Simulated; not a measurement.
System: SnS2 (2H monolayer).

The cell holds 3 atoms: 1 Sn and 2 S. Cell: a = 3.614 Å, b = 3.614 Å, c = 29.700 Å, α = 90.0°, β = 90.0°, γ = 120.0°. Vacuum lies along c.

```xyz
3
Lattice="3.6144 0.0000 0.0000 -1.8072 3.1302 0.0000 0.0000 0.0000 29.7000" Properties=species:S:1:pos:R:3
Sn    0.0000    2.0868   14.8500
S     1.8072    1.0434   16.4658
S     1.8072    1.0434   13.2342
```

The structure was relaxed with PBE. The runs that relaxed it are not among those shown.

Gaps computed with an electronic-structure code without a self-energy: PBE 0.78 eV and PBE0 2.21 eV.

Estimate the G0W0@PBE gap with 6×6×1 mesh, 651 empty bands, screening to 90 eV, PAW set soft_1 files.

About 1.96 eV: on its mesh the run moves the gap from 0.78 eV by +1.18 eV. Among the scalar-relativistic levels given, PBE0 is nearest (+0.25 eV). Bands and cutoff are finite, so the gap is not at the basis limit. The miss can reach some tenths of an eV and take either sign; the mesh is an error of its own. The mesh in the plane is coarse for a sheet; gap and any exciton binding can still move on denser ones. The many-body steps are scalar-relativistic: spin-orbit coupling is not in them.

What the underlying runs cost (SnS2, 3 atoms, k-mesh 6×6×1, cutoff 420 eV), all on 4 threads of Arm Neoverse V1, shared host:

| run | level | empty bands | screening cutoff | frequencies | wall time |
| --- | --- | --- | --- | --- | --- |
| SCF and bands | PBE | – | – | – | 3.8 s |
| G0W0 | PBE | 651 | 90 eV | contour deformation | 10 min |
| SCF and bands | PBE0 | – | – | – | 48 s |

[Paths, hosts, dates, memory and timing lines, banners, echoed tables and standing remarks are left out of the program output.]

[Logs are printed without paths, hosts, clocks, repeated set-up lines and the standing remarks that a program may print on its own settings, such as how far it seeks lower states.]

[Runs of the session that timed out or met a known fault of the program may be left out.]

[Cells called generated may have been cut or substituted from an entry of the Crystallography Open Database or the Materials Project.]

[Hosts, paths, dates, database ids (printed as entryN), source tags and the programs' standing remarks are cut or masked in the printed files.]
